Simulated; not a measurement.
Below: the electronic bands of Sn wire along [100], 37 atoms a period, H-terminated.

Method: DFT PBE, plane waves, PAW; bands of a perfect wire; PAW set soft_1. Settings: cutoff 420 eV, 1×1×13 k-mesh, Fermi-Dirac occupations, smearing width 0.05 eV, PAW set soft 1. The program's warnings: k point list ram cut, slots ram shed and xc potential rough in thin density.

The electronic bands at the labelled points (eV, zero at the Fermi level; v1 is the highest filled band, c1 the lowest empty one):

```
  point     v4     v3     v2     v1    c1    c2    c3    c4
      Γ  -0.77  -0.75  -0.75  -0.54  0.52  1.35  1.35  1.43
halfway  -1.02  -0.86  -0.70  -0.70  0.98  1.02  1.02  1.15
      Z  -1.17  -1.17  -1.10  -1.10  0.79  0.85  0.85  0.92
```

Question: What does this show?

On this path the gap is direct, 1.07 eV, with the valence top at Γ and the conduction bottom at Γ. The 546 valence electrons fill 273 bands exactly, which allows a gap.

Measured cost: 87 min on 4 threads of Arm Neoverse V1, shared host (SCF, bands and DOS, PBE, Sn37H28, 65 atoms, k-mesh 1×1×13, cutoff 420 eV).

[Logs are printed without paths, hosts, clocks, repeated set-up lines and the standing remarks that a program may print on its own settings, such as how far it seeks lower states.]

[Hosts, paths, dates, database ids (printed as entryN), source tags and the programs' standing remarks are cut or masked in the printed files.]
